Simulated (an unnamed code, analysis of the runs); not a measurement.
# Scatterers in a linear B chain, part 4 of 5

Wanted: T(E), conductance and thermopower of the chain with each of a few defects.

unnamed code; DFT PBE, plane waves, PAW; relaxation of a chain's period (the session's first sound run).

So far, transmission at the energy nearest the Fermi level, one spin: step 4 (the open system, 16 atoms, defect one atom moved sideways, not relaxed) 1.82; step 7 (transmission between the leads, 16 atoms, defect two B replaced by Be, 3 …) 2.00.

**9. Relaxing the junction, 18 atoms, defect HH set into the chain**

This step: DFT PBE, plane waves, PAW; relaxation of a junction in a chain, ends held (unnamed code).

System of this step: linear B chain, HH set into the chain. The cell holds 18 atoms: 16 B and 2 H. Cell: a = 7.500 Å, b = 7.500 Å, c = 26.257 Å, α = 90.0°, β = 90.0°, γ = 90.0°. Regions: held atoms, 7 atoms (7 B); free atoms, 11 atoms (9 B and 2 H). Vacuum lies along a and b. The structure's axis is c.

11 atoms at the defect are free to relax, while 7 stay where the perfect chain has them, so that the ends still repeat as a lead.

Contents of input.yaml:

```yaml
crystal:
  lattice:
    - [7.5, 0.0, 0.0]
    - [0.0, 7.5, 0.0]
    - [0.0, 0.0, 26.2573607315]
  atoms:
    - { symbol: B, position: [0.5, 0.5, 0.0] }
    - { symbol: B, position: [0.5, 0.5, 0.058994792] }
    - { symbol: B, position: [0.5, 0.5, 0.117989585] }
    - { symbol: B, position: [0.5, 0.5, 0.176984377] }
    - { symbol: B, position: [0.5, 0.5, 0.23597917] }
    - { symbol: B, position: [0.5, 0.5, 0.294973962] }
    - { symbol: B, position: [0.5, 0.5, 0.353968754] }
    - { symbol: B, position: [0.5, 0.5, 0.412963547] }
    - { symbol: B, position: [0.5, 0.5, 0.471958339] }
    - { symbol: B, position: [0.5, 0.5, 0.587036453] }
    - { symbol: B, position: [0.5, 0.5, 0.646031246] }
    - { symbol: B, position: [0.5, 0.5, 0.705026038] }
    - { symbol: B, position: [0.5, 0.5, 0.76402083] }
    - { symbol: B, position: [0.5, 0.5, 0.823015623] }
    - { symbol: B, position: [0.5, 0.5, 0.882010415] }
    - { symbol: B, position: [0.5, 0.5, 0.941005208] }
    - { symbol: H, position: [0.5, 0.5, 0.51356572] }
    - { symbol: H, position: [0.5, 0.5, 0.545937595] }
kpoints:
  mp_grid: { grid: [1, 1, 3] }
scf:
  occupations: { method: fermi_dirac, width: 0.05 }
hamiltonian:
  xc: pbe
relax:
  constraints: [{ sites: [0, 1, 2, 3, 13, 14, 15] }]
  f_tol: 0.03
  max_steps: 40
```

Started as:

```bash
> dft run input.yaml --threads 4 --pin off --max-ram 8192MiB --backend cpu --events-out ev --progress --plain --runs-dir out
```

Numbers of over 12 decimals in the logs are rounded to 6 here.

Log:

```text
[...]
Crystal: 18 atoms, lattice volume = 1476.977 Å³
Basis set: ecut = 420 eV, 28919 PW (Γ), exchange–correlation on 108×108×360 points (8 copies of the dense FFT grid, shifted against one another)
Bands: 43, of which v1, the nominal top of the filled ones, is band 25 counted from 1 (24 counted from 0)
Symmetry: 8 space group operations
[...]
k-points: 2 of 3 (time reversal used)
[...]
SCF iter   1: F=—  HF=-2496.242427 eV  |F-HF|=—  |Δ(HF+E_count)|=         —  Δρ=7.64e-3  dr2=6.36e0  ethr=1.77e-3  ⟨swp⟩=10.5  Hψ=438  notcnv=0  defer=6
[...]
SCF iter   7: F=-2495.950714 eV  HF=-2495.950717 eV  |F-HF|=3.14e-6  |Δ(HF+E_count)|=   8.45e-6  Δρ=1.10e-5  dr2=4.97e-6  ethr=4.50e-8  ⟨swp⟩=4.0  Hψ=248  notcnv=0
SCF 1 converged in 7 iterations: F = -2495.950714 eV  dr2 = 4.97e-6
[...]
relax step   1: F+E_penalty+E_count = -2495.95071382 eV  Δ(F+E_penalty+E_count) = +0.000e0 eV  max|allowed force component| = 5.539e0 eV/Å  Δτ_max = 0.0000 Å  (7 SCF iters, dr2 threshold 2.25e-5 eV, accepted)
[...]
SCF iter   1: F=—  HF=-2497.692014 eV  |F-HF|=—  |Δ(HF+E_count)|=         —  Δρ=1.11e-2  dr2=2.34e0  ethr=3.10e-3  ⟨swp⟩=7.0  Hψ=350  notcnv=0  defer=8
[...]
SCF iter   8: F=-2497.391816 eV  HF=-2497.391822 eV  |F-HF|=5.65e-6  |Δ(HF+E_count)|=   1.96e-6  Δρ=1.27e-5  dr2=8.38e-6  ethr=2.00e-7  ⟨swp⟩=3.0  Hψ=263  notcnv=0
SCF 2 converged in 8 iterations: F = -2497.391816 eV  dr2 = 8.38e-6
[...]
relax step   2: F+E_penalty+E_count = -2497.39181592 eV  Δ(F+E_penalty+E_count) = -1.441e0 eV  max|allowed force component| = 1.211e0 eV/Å  Δτ_max = 0.1980 Å  (8 SCF iters, dr2 threshold 1.00e-4 eV, accepted)
[...]
SCF iter   7: F=-2497.523147 eV  HF=-2497.523172 eV  |F-HF|=2.52e-5  |Δ(HF+E_count)|=   2.21e-6  Δρ=2.24e-5  dr2=3.15e-5  ethr=1.83e-7  ⟨swp⟩=3.0  Hψ=262  notcnv=0
SCF 3 converged in 7 iterations: F = -2497.523147 eV  dr2 = 3.15e-5
[...]
relax step   3: F+E_penalty+E_count = -2497.52314701 eV  Δ(F+E_penalty+E_count) = -1.313e-1 eV  max|allowed force component| = 2.317e-1 eV/Å  Δτ_max = 0.1044 Å  (7 SCF iters, dr2 threshold 9.16e-5 eV, accepted)
[...]
relax step   4: F+E_penalty+E_count = -2497.52527614 eV  Δ(F+E_penalty+E_count) = -2.129e-3 eV  max|allowed force component| = 3.605e-2 eV/Å  Δτ_max = 0.0105 Å  (6 SCF iters, dr2 threshold 3.36e-6 eV, accepted)
SCF iter   1: F=—  HF=-2497.525500 eV  |F-HF|=—  |Δ(HF+E_count)|=         —  Δρ=5.38e-5  dr2=1.31e-4  ethr=6.37e-7  ⟨swp⟩=3.0  Hψ=170  notcnv=0  defer=16
[...]
SCF iter   6: F=-2497.525305 eV  HF=-2497.525305 eV  |F-HF|=7.43e-9  |Δ(HF+E_count)|=   4.04e-9  Δρ=4.46e-7  dr2=1.01e-8  ethr=2.00e-10  ⟨swp⟩=4.0  Hψ=238  notcnv=0
SCF 5 converged in 6 iterations: F = -2497.525305 eV  dr2 = 1.01e-8
relax step   5: F+E_penalty+E_count = -2497.52530548 eV  Δ(F+E_penalty+E_count) = -2.934e-5 eV  max|allowed force component| = 4.175e-3 eV/Å  Δτ_max = 0.0010 Å  (6 SCF iters, accepted)
NSCF: frozen V_eff on 2 k-points
the search or the solves at the SCF's close seem to have found levels that the self-consistency loop had missed (the run counts 1). By its estimate they hold under 1e-12 electrons; where the run keeps them, the occupations were computed again with them
SCF converged after 6 iterations
Free energy (F): -2497.525305 eV
[...]
Internal energy: -2497.477107 eV  (E = F + TS)
E sigma→0 (E₀):  -2497.501206 eV
Entropy (-TS):   -0.048198 eV (-2.678 meV/atom)
Fermi energy:    -4.480425 eV
[...]
--- Forces (eV/Å), atoms counted from 1 ---
  atom   1  B      0.00000000     0.00000000    -0.18723027
  atom   2  B     -0.00000000     0.00000000     0.11775561
  atom   3  B      0.00000000     0.00000000     0.23518022
  atom   4  B     -0.00000000     0.00000000    -1.90400887
  atom   5  B     -0.00000000     0.00000000    -0.00417471
  atom   6  B     -0.00000000     0.00000000    -0.00323064
  atom   7  B      0.00000000     0.00000000    -0.00100446
  atom   8  B     -0.00000000     0.00000000    -0.00299341
  atom   9  B      0.00000000     0.00000000     0.00001400
  atom  10  B     -0.00000000     0.00000000    -0.00237696
  atom  11  B      0.00000000     0.00000000     0.00020498
  atom  12  B     -0.00000000     0.00000000     0.00035591
  atom  13  B      0.00000000     0.00000000    -0.00071727
  atom  14  B     -0.00000000     0.00000000     1.74724905
  atom  15  B     -0.00000000     0.00000000     0.17401353
  atom  16  B      0.00000000     0.00000000    -0.17050318
  atom  17  H      0.00000000     0.00000000     0.00170381
  atom  18  H     -0.00000000     0.00000000    -0.00027217
  max |Σ_I F_I| component: 3.48e-5 eV/Å
--- Band table (eV) ---
  k-point 0: bands = [... 21 lower, -5.0403, -5.0403, -4.6367, -4.6367, -4.3291, -4.3291, -3.6588, -3.6588, ... 14 higher]
  k-point 1: bands = [... 21 lower, -5.0201, -5.0201, -4.6776, -4.6776, -4.2775, -4.2775, -3.7145, -3.7145, ... 14 higher]
--- Relaxed structure (5 steps of the walk, 5 accepted, 0 SCFs on fresh bases) ---
  F+E_penalty+E_count = -2497.52530548 eV   max|allowed force component| = 4.175e-3 eV/Å
  atoms:
    - { symbol: B, position: [0.5, 0.5, 0.0] }
    - { symbol: B, position: [0.5, 0.5, 0.058994792] }
    - { symbol: B, position: [0.5, 0.5, 0.117989585] }
    - { symbol: B, position: [0.5, 0.5, 0.176984377] }
    - { symbol: B, position: [0.5, 0.5, 0.233898] }
    - { symbol: B, position: [0.5, 0.5, 0.291264] }
    - { symbol: B, position: [0.5, 0.5, 0.348427] }
    - { symbol: B, position: [0.5, 0.5, 0.404575] }
    - { symbol: B, position: [0.5, 0.5, 0.461172] }
    - { symbol: B, position: [0.5, 0.5, 0.595807] }
    - { symbol: B, position: [0.5, 0.5, 0.652420] }
    - { symbol: B, position: [0.5, 0.5, 0.708575] }
    - { symbol: B, position: [0.5, 0.5, 0.765672] }
    - { symbol: B, position: [0.5, 0.5, 0.823015623] }
    - { symbol: B, position: [0.5, 0.5, 0.882010] }
    - { symbol: B, position: [0.5, 0.5, 0.941005] }
    - { symbol: H, position: [0.5, 0.5, 0.504507] }
    - { symbol: H, position: [0.5, 0.5, 0.552467] }
```

Elapsed: 13 s, on 4 threads of AMD EPYC 9R14 (Zen 4), shared host; peak memory 1.2 GiB; 46 s of CPU time.

Relaxation path:

```
step  energy less that of the first step (eV)  largest force component (eV/Å)
   1                                   0.0000                          5.5385
   2                                  -1.4411                          1.2106
   3                                  -1.5724                          0.2317
   4                                  -1.5746                          0.0360
   5                                  -1.5746                          0.0042
```

Forces are held to the 8 operations that the run works with; a distortion that breaks them can't arise in this run.

The atoms that moved most (Å):

```
atom     dx     dy      dz  length
  B9  0.000  0.000  -0.283   0.283
 H17  0.000  0.000  -0.238   0.238
 B10  0.000  0.000   0.230   0.230
  B8  0.000  0.000  -0.220   0.220
 H18  0.000  0.000   0.171   0.171
 B11  0.000  0.000   0.168   0.168
  B7  0.000  0.000  -0.146   0.146
  B6  0.000  0.000  -0.097   0.097
```

Numbers from this step:

- energy at zero smearing: -2497.5012 eV

The largest force component on a free atom ends at 0.004 eV/Å, under the limit of 0.03. The first H ends nearest to B at 1.14 Å.

**10. Transmission, 18 atoms, defect HH set into the chain**

This step: DFT PBE, plane waves, PAW; transmission of a junction in a chain (unnamed code).

The transmission is computed for this geometry in the same way.

Contents of input.yaml:

```yaml
crystal:
  lattice:
    - [7.5, 0.0, 0.0]
    - [0.0, 7.5, 0.0]
    - [0.0, 0.0, 26.2573607315]
  atoms:
    - { symbol: B, position: [0.5, 0.5, 0.0] }
    - { symbol: B, position: [0.5, 0.5, 0.058994792] }
    - { symbol: B, position: [0.5, 0.5, 0.117989585] }
    - { symbol: B, position: [0.5, 0.5, 0.176984377] }
    - { symbol: B, position: [0.5, 0.5, 0.2338978077] }
    - { symbol: B, position: [0.5, 0.5, 0.29126353] }
    - { symbol: B, position: [0.5, 0.5, 0.3484268043] }
    - { symbol: B, position: [0.5, 0.5, 0.404575061] }
    - { symbol: B, position: [0.5, 0.5, 0.4611719657] }
    - { symbol: B, position: [0.5, 0.5, 0.5958073887] }
    - { symbol: B, position: [0.5, 0.5, 0.6524197305] }
    - { symbol: B, position: [0.5, 0.5, 0.7085752525] }
    - { symbol: B, position: [0.5, 0.5, 0.7656719541] }
    - { symbol: B, position: [0.5, 0.5, 0.823015623] }
    - { symbol: B, position: [0.5, 0.5, 0.882010415] }
    - { symbol: B, position: [0.5, 0.5, 0.941005208] }
    - { symbol: H, position: [0.5, 0.5, 0.5045071105] }
    - { symbol: H, position: [0.5, 0.5, 0.5524674866] }
kpoints:
  mp_grid: { grid: [1, 1, 5] }
scf:
  occupations: { method: fermi_dirac, width: 0.05 }
hamiltonian:
  xc: pbe
output:
  transmission:
    e_range: [-2, 2]
    de: 0.035
    kmesh: [1, 1]
    reduced_basis: true
    leads: [[15, 0]]
  dos: { projected: true, e_range: [-4, 3] }
  write_potential: true
  write_density: true
  volumetric_format: npy
```

Log:

```text
[...]
Crystal: 18 atoms, lattice volume = 1476.977 Å³
Basis set: ecut = 420 eV, 28919 PW (Γ)
Bands: 43, of which v1, the nominal top of the filled ones, is band 25 counted from 1 (24 counted from 0)
Symmetry: 8 space group operations
[...]
k-points: 3 of 5 (time reversal used)
[...]
SCF iter   1: F=—  HF=-2497.649485 eV  |F-HF|=—  |Δ(HF+E_count)|=         —  Δρ=5.94e-3  dr2=2.88e0  ethr=1.77e-3  ⟨swp⟩=6.0  Hψ=585  notcnv=0  defer=15
[...]
SCF iter   9: F=-2497.525452 eV  HF=-2497.525452 eV  |F-HF|=4.37e-8  |Δ(HF+E_count)|=   1.46e-7  Δρ=1.16e-6  dr2=6.74e-8  ethr=2.00e-10  ⟨swp⟩=24.0  Hψ=1061  notcnv=0
SCF 1 converged in 9 iterations: F = -2497.525452 eV  dr2 = 6.74e-8
[...]
transmission: 33 of 198 steps passed
transmission: 66 of 198 steps passed
[...]
transmission: 198 of 198 steps passed
[...]
SCF converged after 9 iterations
Free energy (F): -2497.525452 eV
[...]
Internal energy: -2497.477489 eV  (E = F + TS)
E sigma→0 (E₀):  -2497.501470 eV
Entropy (-TS):   -0.047963 eV (-2.665 meV/atom)
Fermi energy:    -4.480288 eV
[...]
--- Band table (eV) ---
  k-point 0: bands = [... 21 lower, -5.0402, -5.0402, -4.6366, -4.6366, -4.3291, -4.3291, -3.6588, -3.6588, ... 14 higher]
  k-point 1: bands = [... 21 lower, -5.0311, -5.0311, -4.6562, -4.6562, -4.3048, -4.3048, -3.6847, -3.6847, ... 14 higher]
  k-point 2: bands = [... 21 lower, -5.0158, -5.0158, -4.6854, -4.6854, -4.2670, -4.2670, -3.7258, -3.7258, ... 14 higher]
--- Transmission ---
  basis      : 497 plane waves across, 33 finite elements along
  points     : 1, standing for a mesh of 1 x 1
[...]
filled         : 24.2 meV over the level at which it is neutral
    channels       : 2.000000e0 a spin
[...]
junction   : crystal 0 to crystal 0, 0.20 to 24.91 Å
    transmission   : 1.527201e-1 a spin
[...]
conductance    : 2.0573e13 S/m² at 300 K (2.0538e13 on every other energy)
[...]
resistance     : 4.4977e-2 Ω µm² beyond half of each lead's own
```

Run time: 15 s. Hardware: 4 threads; peak memory 1.4 GiB.

Numbers from this step:

```yaml
energy_at_zero_smearing: -2497.5015 eV
transmission_at_the_energy_nearest_the_fermi_level_one_spin: 0.1527
step_of_the_lead_s_hamiltonian: 103.6 meV
conductance_of_the_junction: 0.1494 G₀
```

Table of transmission, one spin by energy, zero at the Fermi level:

| energy (eV) | transmission, one spin |
| --- | --- |
| -2.00 | 0 |
| -1.90 | 0 |
| -1.79 | 0 |
| -1.69 | 0 |
| -1.58 | 0 |
| -1.48 | 0 |
| -1.37 | 0 |
| -1.23 | 0 |
| -1.12 | 0 |
| -1.02 | 0 |
| -0.92 | 0.0251 |
| -0.81 | 0.0305 |
| -0.70 | 0.0255 |
| -0.60 | 0.0257 |
| -0.49 | 0.0328 |
| -0.39 | 0.0498 |
| -0.28 | 0.0815 |
| -0.18 | 0.124 |
| -0.07 | 0.153 |
| -0.04 | 0.155 |
| -0.01 | 0.153 |
| 0.07 | 0.139 |
| 0.17 | 0.111 |
| 0.28 | 0.0872 |
| 0.38 | 0.0713 |
| 0.48 | 0.0619 |
| 0.59 | 0.0571 |
| 0.69 | 0.0555 |
| 0.80 | 0.0563 |
| 0.91 | 0.0589 |
| 1.01 | 0.0629 |
| 1.11 | 0.0676 |
| 1.22 | 0.0726 |
| 1.36 | 0.0790 |
| 1.47 | 0.0832 |
| 1.57 | 0.0867 |
| 1.68 | 0.0898 |
| 1.78 | 0.0924 |
| 1.89 | 0.0950 |
| 1.99 | 0.0976 |

Open channels of the lead, one spin against energy, zero at the Fermi level:

| energy (eV) | open channels of the lead, one spin |
| --- | --- |
| -0.985 | 0 |
| -0.810 | 2 |
| -0.600 | 2 |
| -0.390 | 2 |
| -0.215 | 2 |
| -0.005 | 2 |
| 0.205 | 2 |
| 0.415 | 2 |
| 0.590 | 2 |
| 0.800 | 2 |
| 1.010 | 2 |
| 1.185 | 2 |
| 1.395 | 2 |
| 1.605 | 2 |
| 1.815 | 2 |

Projected DOS an atom over height of the atomic layer and energy from the Fermi level.  broadened by a Gaussian of 0.15 eV, since few k-points sample the long cell.

Ten even steps from '_' (0.00 states/eV) to '@' (1.76 states/eV), each cell a mean:
```
----__++__----__==____==__----__++__
____..____..____..____..____..____..
..::**....++__..==____==..__++....**
....==__..--__..--____--..__--....==
::::__..--..__::--____--::__..--..__
====..::++::__++**____**++__::**::..
....--++--__::##**____****::__--++--
======--..::==**==____==**--....--==
##**==--==******--____--******----==
++++**##@@@@**==::____::++##@@@@##++
::::::::--::....________..::----::::
____________________________________
____________________________________
____________________________________
____________________________________
..............____________..........
::::----------::..____..::----------
::::::....::--::..____..::--::::::::
::::::..__..::::..____..::::........
....::::..__......____......__..::::
..................____......__......
..............__::____::__..........
```
Columns: height of the atomic layer (Å) from 0 to 24.7 (not evenly spaced); rows upwards: energy from the Fermi level (eV) from -3.98 to 1.47.

The conductance is 0.149 G₀, with 2 channels a spin open in the lead. The lead's Hamiltonian steps by 103.6 meV, which the program calls too much for a lead. The largest term of the program's error estimate is 20 %.

**11. Landauer integrals, 18 atoms**

This step: Landauer integrals over the computed T(E), interpolated linearly between its energies (analysis of the runs above).

This step gave:

| Item | Value |
| --- | --- |
| conductance at 300 K, interpolated from T(E) | 0.1491 G₀ |
| thermopower at 300 K | 4.983 μV/K |
| Lorenz number over L0 | 0.9446 |

T(E) held rigid; rough near sharp steps of T(E). Table of conductance at 300 K by shift of the leads' level:

| shift of the leads' level (eV) | conductance at 300 K (G₀) |
| --- | --- |
| -1.05 | 6.2e-4 |
| -0.95 | 0.0127 |
| -0.85 | 0.0295 |
| -0.75 | 0.0275 |
| -0.70 | 0.0259 |
| -0.60 | 0.0264 |
| -0.50 | 0.0333 |
| -0.40 | 0.0492 |
| -0.30 | 0.0775 |
| -0.20 | 0.115 |
| -0.10 | 0.146 |
| -0.05 | 0.151 |
| 0.05 | 0.141 |
| 0.15 | 0.117 |
| 0.25 | 0.0930 |
| 0.35 | 0.0758 |
| 0.45 | 0.0650 |
| 0.55 | 0.0589 |
| 0.65 | 0.0561 |
| 0.70 | 0.0558 |
| 0.80 | 0.0565 |
| 0.90 | 0.0589 |
| 1.00 | 0.0625 |
| 1.10 | 0.0669 |
| 1.20 | 0.0716 |
| 1.30 | 0.0763 |
| 1.35 | 0.0785 |
| 1.45 | 0.0825 |
| 1.55 | 0.0860 |
| 1.65 | 0.0890 |

T(E) held rigid; rough near sharp steps of T(E). Thermopower at 300 K against shift of the leads' level:

| shift of the leads' level (eV) | thermopower at 300 K (μV/K) |
| --- | --- |
| -1.05 | -388 |
| -1.00 | -237 |
| -0.90 | -51.6 |
| -0.85 | -12.2 |
| -0.75 | 9.05 |
| -0.70 | 5.43 |
| -0.60 | -9.61 |
| -0.55 | -17.3 |
| -0.45 | -29.2 |
| -0.40 | -32.4 |
| -0.30 | -32.4 |
| -0.25 | -29.0 |
| -0.15 | -16.7 |
| -0.10 | -9.09 |
| -0.05 | -1.63 |
| 0.05 | 10.2 |
| 0.10 | 13.9 |
| 0.20 | 16.6 |
| 0.25 | 16.2 |
| 0.35 | 13.3 |
| 0.40 | 11.4 |
| 0.50 | 7.30 |
| 0.55 | 5.33 |
| 0.65 | 1.81 |
| 0.70 | 0.308 |
| 0.75 | -1.01 |
| 0.85 | -3.06 |
| 0.90 | -3.79 |
| 1.00 | -4.73 |
| 1.05 | -4.95 |
| 1.15 | -4.99 |
| 1.20 | -4.84 |
| 1.30 | -4.33 |
| 1.35 | -4.01 |
| 1.45 | -3.35 |
| 1.50 | -3.04 |
| 1.60 | -2.51 |
| 1.65 | -2.30 |

The two levels move by half the bias each and T(E) is held rigid. The current from the zero-bias T(E) by bias:

```csv
bias (V),current from the zero-bias T(E) (μA)
0.000,0
0.100,1.15
0.200,2.25
0.300,3.27
0.400,4.18
0.500,4.97
0.600,5.65
0.700,6.22
0.800,6.72
0.900,7.15
1.000,7.53
1.100,7.89
1.200,8.22
1.300,8.54
1.400,8.85
1.500,9.17
1.600,9.50
1.700,9.84
1.800,10.2
1.900,10.5
2.000,10.7
```

The thermopower is 4.98 μV/K. The Lorenz ratio is 0.94, where the Wiedemann-Franz law gives 1. Moving the level by up to 0.1 eV either way gives -9.1 to 14 μV/K.

(Part 4 of 5 ends here.)

[Logs are printed without paths, hosts, clocks, repeated set-up lines and the standing remarks that a program may print on its own settings, such as how far it seeks lower states.]

[Hosts, paths, dates, database ids (printed as entryN), source tags and the programs' standing remarks are cut or masked in the printed files.]
